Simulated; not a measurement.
**Decaying states in the gap of KYSO**

Wanted: the relaxed cell of KYSO, its band edges and its decay constants. It is built by putting O for part of the S in the KYS2 structure of space group R-3m, with the volume rescaled by atomic radii. The parent structure comes from the Materials Project.

Main program and level: unnamed code; PBEsol DFT, plane waves, PAW files, in the first sound run; inputs show where later runs differ.

This is a report of a sequence of runs, with most program output left out.

The structure was built from a prototype and need not be the compound's stable phase.

### 1. The structure

It takes space group R3m (No. 160, trigonal). Conventional cell: a = 3.928 Å, b = 3.928 Å, c = 21.309 Å, α = 90.00°, β = 90.00°, γ = 120.00°. Nearest to K lie 3 S at 3.10 Å and 3 O at 3.10 Å. Nearest to Y lie 3 S at 2.69 Å and 3 O at 2.69 Å. Nearest to S lie 3 Y at 2.69 Å and 3 K at 3.10 Å. Nearest to O lie 3 Y at 2.69 Å and 3 K at 3.10 Å. It derives from KYS2. O for part of the S in the KYS2 structure of space group R-3m. Farther neighbours and most contacts between anions are not listed.

As a file:

```cif
data_structure
_symmetry_space_group_name_H-M 'P 1'
_symmetry_Int_Tables_number 1
_cell_length_a 7.4562
_cell_length_b 7.4562
_cell_length_c 7.4562
_cell_angle_alpha 30.546
_cell_angle_beta 30.546
_cell_angle_gamma 30.546
_cell_volume 94.92
loop_
_atom_site_label
_atom_site_type_symbol
_atom_site_fract_x
_atom_site_fract_y
_atom_site_fract_z
_atom_site_occupancy
K1 K 0.50000 0.50000 0.50000 1
Y2 Y 0.00000 0.00000 0.00000 1
S3 S 0.73423 0.73423 0.73423 1
O4 O 0.26577 0.26577 0.26577 1
```

### 2. Relaxing the new crystal

The substituted atoms don't fit the parent's cell, so cell and atoms relax together. A small smearing keeps the run stable in case the gap closes on the way.

Contents of input.yaml:

```yaml
crystal:
  lattice:
    - [1.9641108507, 1.1339799284, 7.1029334177]
    - [-1.9641108507, 1.1339799284, 7.1029334177]
    - [0.0, -2.2679598567, 7.1029334177]
  atoms:
    - { symbol: K, position: [0.5, 0.5, 0.5] }
    - { symbol: "Y", position: [0.0, 0.0, 0.0] }
    - { symbol: S, position: [0.73422675, 0.73422675, 0.73422675] }
    - { symbol: O, position: [0.26577325, 0.26577325, 0.26577325] }
kpoints:
  mp_grid: { grid: [6, 6, 6] }
scf:
  occupations: { method: gaussian, width: 0.03 }
hamiltonian:
  xc: pbesol
output:
  forces: true
  stress: true
relax:
  f_tol: 0.02
  max_steps: 60
  cell: {}
```

Launch:

```console
$ dft run input.yaml --threads 2 --pin off --max-ram 4096MiB --backend cpu --events-out ev --progress --plain --runs-dir out
```

Wall time 22 s (2 threads of Arm Neoverse V2, shared host); peak memory 0.42 GiB; 42 s of CPU time.

Relaxation path:

```csv
step,energy less that of the first step (eV),largest force component (eV/Å),pressure (GPa),volume (Å³)
1,0.0000,3.1232,-7.38,94.92
2,-0.8234,0.8415,-6.95,90.68
3,-0.8455,0.7970,-6.73,90.23
4,-1.1368,0.5226,-0.21,79.91
5,-1.1445,0.0687,0.02,80.20
6,-1.1491,0.0543,0.10,79.96
7,-1.1496,0.0051,-0.03,80.04
8*,-1.1438,0.0050,-0.18,80.04
9,-1.1441,0.0122,0.03,79.79
10*,-1.1439,0.0122,0.03,79.79
```

Relaxation steps marked * repeat the geometry before them on a plane-wave basis chosen anew for their cell, so energy and pressure can jump there.

Forces are held to the 6 operations that the run works with; a distortion that breaks them can't arise in this run.

```csv
"conventional cell, symmetrised",before,after,change
a (Å),3.928,3.681,-6.3 %
b (Å),3.928,3.681,-6.3 %
c (Å),21.309,20.399,-4.3 %
volume (Å³/atom),23.73,19.95,-15.9 %
```

The atoms that moved most (Å, as changes of fractional coordinates times the final cell):

```csv
atom,dx,dy,dz,length
Y2,0.000,0.000,-0.260,0.260
O4,0.000,0.000,0.146,0.146
K1,0.000,0.000,0.095,0.095
S3,0.000,0.000,0.020,0.020
```

Final coordinates:

```
K Y S O
1.0
     1.84048    1.06260    6.79972
    -1.84048    1.06260    6.79972
     0.00000   -2.12520    6.79972
K Y S O
1 1 1 1
Direct
  0.50465 0.50465 0.50465
  0.98724 0.98724 0.98724
  0.73519 0.73519 0.73519
  0.27292 0.27292 0.27292
```

This step gave:

```
free energy  : -6763.4506 eV
Fermi energy : 8.572 eV
pressure     : 0.03096 GPa
```

The largest force component on a free atom ends at 0.012 eV/Å.

### 3. Band edges

The energy window and the wavevectors of the next steps follow from the band edges, so these are searched first, off the mesh as well.

Contents of input.yaml:

```yaml
crystal:
  lattice:
    - [1.840475691, 1.0625991356, 6.7997183195]
    - [-1.840475691, 1.0625991356, 6.7997183195]
    - [0.0, -2.1251982712, 6.7997183195]
  atoms:
    - { symbol: K, position: [0.5046480675, 0.5046480675, 0.5046480675] }
    - { symbol: "Y", position: [-0.0127603229, -0.0127603229, -0.0127603229] }
    - { symbol: S, position: [0.7351921869, 0.7351921869, 0.7351921869] }
    - { symbol: O, position: [0.2729200685, 0.2729200685, 0.2729200685] }
kpoints:
  mp_grid: { grid: [8, 8, 8] }
  band_path: { path: [VBM, CBM], npoints: 30 }
scf:
  occupations: { method: fixed }
hamiltonian:
  xc: pbesol
output:
  eigenvalues: true
  write_potential: true
  write_density: true
  volumetric_format: npy
  elf: true
```

The job ended after 10 s (2 threads; peak memory 0.41 GiB).

This step gave:

```yaml
free_energy: -6763.4520 eV
fermi_energy: 7.410 eV
gap_on_the_k_mesh: 2.322 eV
gap_on_path: 2.322 eV, by band count; negative where bands overlap
direct_gap_on_path: 2.615 eV
edge_places_on_path: 0, 1.033 1/A along the path
```

The electronic bands at the labelled points (eV, zero at the Fermi level (highest filled level under fixed occupations); v1 is the highest filled band, c1 the lowest empty one):

```csv
point,v4,v3,v2,v1,c1,c2,c3,c4
VBM,-3.00,-1.22,0.00,0.00,2.61,3.97,3.97,4.01
halfway,-2.75,-1.91,-1.20,-0.53,3.09,4.25,4.65,4.92
CBM,-2.45,-2.26,-1.39,-0.74,2.32,4.68,5.45,5.97
```

Electrostatic potential energy in the ac plane of the conventional cell at fractional y = 0.000, with atoms of K and Y and S and O within 0.2 Å of it. With pseudopotentials it is smooth inside the atoms' cores, unlike the true potential.

Values in eV, 24 rows by 14 columns, each cell a mean:
```
-23 -20 -12  -1   5   8  10  10   9   7   3  -5 -16 -21
  9   9  10  10  10   9   8   8   8  10  10  10  10   9
 12  12  12  11  11  10  10   9  10  10  11  12  12  12
 10  10  10   9   8   7   6   6   6   7   8   9  10  10
 11  10  10   9   8   6   5   5   6   7   8   9  10  11
  0   3   9  11  11  10   9   9   9  10  11  11   7   2
-36 -31 -11   8   9   7   6   6   6   8   9   4 -21 -34
  3   6   9   8   5   2  -1  -2   0   3   6   9   8   5
 12  12  11  10   8   6   5   4   5   7   9  10  11  12
 12  12  12  12  11   9   7   7   8  10  11  12  12  12
  7   8   9  10  10  11  10  10  11  11  10  10   8   7
-30 -27 -16  -2   6   9  10  10   9   8   4  -7 -21 -29
-31 -28 -17  -3   5   8   9   9   9   7   3  -7 -22 -29
  5   6   8   9  10  10  11  11  10  10   9   8   7   6
 10  10  10   9   9   8   7   7   7   8   9  10  10  10
 10  10   9   7   5   2   0  -1   1   4   6   8   9  10
 -7  -4   2   7   7   7   5   5   6   7   7   6   0  -5
-22 -27 -24  -4   8  11  11  11  11  10   5 -11 -28 -25
-10  -7   1   7  10  11  11  11  11  11   9   5  -3  -8
 10  10  10   9   8   7   6   5   6   7   9   9  10  10
  9   9   9   8   8   6   6   5   6   7   8   9   9   9
  8   8   8   9  10  10  10  10  10  10  10   9   8   8
-16 -13  -5   2   7   9  11  11  10   9   5   0  -9 -14
-37 -37 -35 -18  -1   6   9  10   8   4  -6 -26 -37 -37
```
Columns run along a (3.7 Å; values clipped at the 3rd and 97th percentile), rows up along c (20.4 Å), edges of the conventional cell, whose origin can differ from the input's. Atoms in or near the plane, at fractional coordinates: K at (0.00, 0.50), Y at (0.00, 0.01), S at (0.00, 0.26), O at (0.00, 0.73).

Valence density in the ac plane of the conventional cell at fractional y = 0.000, with atoms of K and Y and S and O within 0.2 Å of it. It is the smooth field of the valence electrons, not physical close to the nuclei.

Ten steps, logarithmic in the rise over the least value, from '_' (0.0 e/Å³) to '@' (6.2 e/Å³), each cell a mean:
```
##**++==--::------::--==**##
......::----======--::::....
____....::::::--::::....____
________..::::--::::..______
________..::::--::....______
**++==--....____....::--++**
@@@@##++--::......::--++%%@@
++++==--::----------::--==++
........::----------::......
__....::----======--::....__
::::::..::::::::::::::..::::
%%%%##++::..____....--++##%%
%%%%##++::..______..--++##%%
--::::..................::::
____....::--------::::..____
......::::----==----::......
++++====--::::::::::--==++++
==++**++==::....::--==++**++
++++====::........::--==++++
..........::::::::::........
________..::::--::....______
________......::......______
**++==--::::------::::--++**
%%%%%%**--::::::::::==**%%%%
```
Columns run along a (3.7 Å), rows up along c (20.4 Å), edges of the conventional cell, whose origin can differ from the input's. Atoms in or near the plane, at fractional coordinates: K at (0.00, 0.50), Y at (0.00, 0.01), S at (0.00, 0.26), O at (0.00, 0.73).

ELF in the ac plane of the conventional cell at fractional y = 0.000, with atoms of K and Y and S and O within 0.2 Å of it. It is the smooth field of the valence electrons, not physical close to the nuclei.

Ten even steps from '_' (0.01) to '@' (0.84), each cell a mean:
```
##**++--::==++++++--::==**##
____::==##%%@@@@@@%%**--..__
____..::--====++====--::____
________..::----::..________
....____..::======::..____..
%%%%##++::________..--++##%%
**%%@@##==..______::++%%@@##
##**++::....::--::....--++**
____....::--====----::..____
____..==##%%@@@@@@%%**--..__
::::....--++####**==::....::
@@@@@@##--____..__..==%%@@@@
@@@@@@##==________..++%%@@@@
----::....::------......::--
______..::--------::....____
----..____..::::::..__..::--
%%%%%%##==::......::++##%%%%
::==%%@@@@++::..--##@@@@##--
@@@@@@%%++::..__..--**%%@@@@
++==::....::--==--......--==
________..::====--::________
________....::::::....______
****==::..==++**++--..::++**
##%%@@##::....::....==%%@@%%
```
Columns run along a (3.7 Å), rows up along c (20.4 Å), edges of the conventional cell, whose origin can differ from the input's. Atoms in or near the plane, at fractional coordinates: K at (0.00, 0.50), Y at (0.00, 0.01), S at (0.00, 0.26), O at (0.00, 0.73).

The searched edges give 2.32 eV, as on the mesh.

### 4. Decaying states in the gap

This step: PBEsol DFT, plane waves, PAW files; complex bands by layer matching along the plane's normal.

The same crystal is laid in a cell whose first two vectors span the (001) plane (indices of the standard conventional cell, whose axes can be ordered otherwise than in the bulk input). At fixed energy and wavevector in the plane the solver finds all kz, real and complex. A few wavevectors are listed, (0, 0), (0, -0.5) and (0.5, 0) in units of the plane's reciprocal vectors; the slowest state needn't be among them.

Contents of input.yaml:

```yaml
crystal:
  lattice:
    - [3.680951382, 0.0, 0.0]
    - [1.840475691, 3.187797407, 0.0]
    - [1.840475691, -1.062599136, 6.79971832]
  atoms:
    - { symbol: K, position: [0.009296135, 0.4953519325, 0.4860557975] }
    - { symbol: "Y", position: [0.9744793542, 0.0127603229, 0.0382809687] }
    - { symbol: S, position: [0.4703843738, 0.2648078131, 0.7944234393] }
    - { symbol: O, position: [0.545840137, 0.7270799315, 0.1812397945] }
kpoints:
  mp_grid: { grid: [8, 8, 8] }
scf:
  occupations: { method: fixed }
hamiltonian:
  xc: pbesol
output:
  eigenvalues: true
  transmission:
    leads: [[0, 0]]
    kpoints: [[0.0, 0.0], [0.0, -0.5], [0.5, 0.0]]
    e_range: [-1.0, 3.32]
    de: 0.09
```

It took 13 s on 2 threads; peak memory 0.41 GiB; 20 s of CPU time.

Numbers from this step:

```
level to which the leads are filled                       : 1.161 eV from the Fermi level
decay constant at the filling level, zone centre          : 0.2833 Å⁻¹
decay constant at the filling level, slowest listed point : 0.2833 Å⁻¹
```

K parallel (0, 0); values up to 1.5 1/Å, a degenerate pair printed once or twice; energies at which all values exceed this have no row. The Im kz of the slowest decaying states by energy, zero at the highest filled level on the SCF mesh:

```csv
energy (eV),decay 1 (Å⁻¹),decay 2 (Å⁻¹),decay 3 (Å⁻¹),decay 4 (Å⁻¹)
-1.0000,0.149,0.603,1.06,1.13
-0.7300,0.208,0.556,1.04,1.11
-0.4600,0.244,0.481,1.02,1.08
-0.2800,0.260,0.398,1.01,1.07
-0.0100,0.278,0.989,1.04,-
0.2600,0.288,0.412,0.967,1.01
0.5300,0.293,0.500,0.944,0.987
0.7100,0.293,0.534,0.929,0.967
0.9800,0.289,0.569,0.887,0.922
1.2500,0.280,0.592,0.838,0.905
1.5200,0.264,0.607,0.794,0.871
1.7900,0.242,0.616,0.750,0.835
1.9700,0.221,0.620,0.720,0.809
2.2400,0.178,0.622,0.671,0.768
2.5100,0.100,0.617,0.622,0.722
2.7800,0.555,0.621,0.668,0.839
2.9600,0.506,0.623,0.826,-
3.2300,0.408,0.586,0.806,-
```

K parallel (0, -0.5); values up to 1.5 1/Å, a degenerate pair printed once or twice; energies at which all values exceed this have no row. Im kz of the slowest decaying states against energy, zero at the highest filled level on the SCF mesh:

```csv
energy (eV),decay 1 (Å⁻¹),decay 2 (Å⁻¹),decay 3 (Å⁻¹),decay 4 (Å⁻¹)
-1.0000,0.308,0.445,0.708,0.774
-0.7300,0.149,0.368,0.753,0.766
-0.4600,0.406,0.510,0.758,0.790
-0.2800,0.424,0.587,0.753,0.813
-0.0100,0.442,0.661,0.746,0.844
0.2600,0.451,0.714,0.741,0.876
0.5300,0.450,0.738,0.756,0.910
0.7100,0.443,0.739,0.779,0.935
0.9800,0.426,0.743,0.809,0.986
1.2500,0.398,0.751,0.835,1.04
1.5200,0.357,0.764,0.859,1.04
1.7900,0.302,0.783,0.881,1.04
1.9700,0.251,0.797,0.896,1.03
2.2400,0.126,0.822,0.914,0.919
2.5100,0.830,0.846,0.948,0.955
2.7800,0.754,0.860,0.917,0.993
2.9600,0.0104,0.707,0.855,0.905
3.2300,0.115,0.639,0.827,0.903
```

K parallel (0.5, 0); values up to 1.5 1/Å, a degenerate pair printed once or twice; energies at which all values exceed this have no row. The Im kz of the slowest decaying states by energy, zero at the highest filled level on the SCF mesh:

```csv
energy (eV),decay 1 (Å⁻¹),decay 2 (Å⁻¹),decay 3 (Å⁻¹),decay 4 (Å⁻¹)
-1.00,0.308,0.445,0.708,0.774
-0.82,0.244,0.351,0.739,0.769
-0.64,0.368,0.382,0.763,0.766
-0.46,0.406,0.510,0.758,0.790
-0.28,0.424,0.587,0.753,0.813
-0.10,0.437,0.640,0.748,0.834
-0.01,0.442,0.661,0.746,0.844
0.08,0.446,0.681,0.744,0.855
0.17,0.449,0.698,0.742,0.865
0.35,0.451,0.729,0.740,0.887
0.53,0.450,0.738,0.756,0.910
0.71,0.443,0.739,0.779,0.935
0.89,0.433,0.741,0.799,0.966
1.07,0.418,0.745,0.818,1.01
1.25,0.398,0.751,0.835,1.04
1.43,0.372,0.759,0.851,1.04
1.61,0.341,0.770,0.866,1.04
1.79,0.302,0.783,0.881,1.04
1.97,0.251,0.797,0.896,1.03
2.15,0.180,0.814,0.911,0.945
2.24,0.126,0.822,0.914,0.919
2.42,0.839,0.857,0.937,0.971
2.60,0.804,0.852,0.940,0.960
2.78,0.754,0.860,0.917,0.993
2.96,0.0104,0.707,0.855,0.905
3.14,0.102,0.661,0.838,0.903
3.32,0.122,0.617,0.817,0.903
```

At the listed wavevectors the last open channel is at -0.01 eV and the next at +2.33 eV on the grid. At +1.16 eV, the grid energy nearest the filling level (the middle of the gap on the SCF mesh), the slowest state at the listed wavevectors decays with κ = 0.283 Å⁻¹, its amplitude falling by e over 3.5 Å. Through 1 nm of this crystal that state's transmission falls by exp(−2 × 0.283 Å⁻¹ × 10 Å) = 0.0035.

### 5. Decay over the two-dimensional zone

The listed points could miss the slowest state, so one energy near mid-gap is solved on a mesh of 10×10.

Changes to input.yaml since step 4:

```diff
@@ -18,6 +18,2 @@
   eigenvalues: true
-  transmission:
-    leads: [[0, 0]]
-    kpoints: [[0.0, 0.0], [0.0, -0.5], [0.5, 0.0]]
-    e_range: [-1.0, 3.32]
-    de: 0.09
+  transmission: { leads: [[0, 0]], kmesh: [10, 10], e_range: [1.16, 1.17], de: 0.05 }
```

The job ended after 7.1 s (2 threads; peak memory 0.41 GiB; 14 s of CPU time).

Numbers from this step:

```yaml
least_decay_constant_on_the_mesh: 0.2833 Å⁻¹
```

Slowest decay constant (1/Å; 0 where a channel is open) over k1 and k2. At 1.1600 eV from the Fermi level.

Values, 10 rows by 10 columns:
```
0.452 0.575 0.700 0.575 0.452 0.417 0.450 0.567 0.450 0.417
0.565 0.700 0.700 0.565 0.450 0.425 0.467 0.467 0.425 0.450
0.565 0.575 0.565 0.567 0.467 0.431 0.493 0.431 0.467 0.567
0.452 0.452 0.450 0.467 0.493 0.370 0.370 0.493 0.467 0.450
0.408 0.417 0.425 0.431 0.370 0.283 0.370 0.431 0.425 0.417
0.452 0.450 0.467 0.493 0.370 0.370 0.493 0.467 0.450 0.452
0.565 0.567 0.467 0.431 0.493 0.431 0.467 0.567 0.565 0.575
0.565 0.450 0.425 0.467 0.467 0.425 0.450 0.565 0.700 0.700
0.452 0.417 0.450 0.567 0.450 0.417 0.452 0.575 0.700 0.575
0.408 0.452 0.565 0.565 0.452 0.408 0.452 0.565 0.565 0.452
```
Columns: k1 (b1) from -0.5 to 0.4; rows upwards: k2 (b2) from -0.5 to 0.4.

The least value on the mesh is 0.283 Å⁻¹ at +1.16 eV. At that energy the listed points give about 0.283 Å⁻¹ by interpolation, so the mesh holds no clearly slower state.

### 6. Band edges at another level

This step: LDA DFT, plane waves, PAW files.

The edges again with LDA, at the same atoms.

Contents of input.yaml:

```yaml
crystal:
  lattice:
    - [1.840475691, 1.0625991356, 6.7997183195]
    - [-1.840475691, 1.0625991356, 6.7997183195]
    - [0.0, -2.1251982712, 6.7997183195]
  atoms:
    - { symbol: K, position: [0.5046480675, 0.5046480675, 0.5046480675] }
    - { symbol: "Y", position: [-0.0127603229, -0.0127603229, -0.0127603229] }
    - { symbol: S, position: [0.7351921869, 0.7351921869, 0.7351921869] }
    - { symbol: O, position: [0.2729200685, 0.2729200685, 0.2729200685] }
kpoints:
  mp_grid: { grid: [8, 8, 8] }
  band_path: { path: [VBM, CBM], npoints: 30 }
scf:
  occupations: { method: fixed }
hamiltonian:
  xc: lda
output:
  eigenvalues: true
```

Run time: 9.4 s. Hardware: 2 threads; peak memory 0.4 GiB; 19 s of CPU time.

Numbers from this step:

```
free energy        : -6673.4421 eV
Fermi energy       : 7.227 eV
gap on the k-mesh  : 2.223 eV
gap on path        : 2.223 eV, by band count; negative where bands overlap
direct gap on path : 2.464 eV
```

[end of part 1 of 2]

[Logs are printed without paths, hosts, clocks, repeated set-up lines and the standing remarks that a program may print on its own settings, such as how far it seeks lower states.]

[Hosts, paths, dates, database ids (printed as entryN), source tags and the programs' standing remarks are cut or masked in the printed files.]
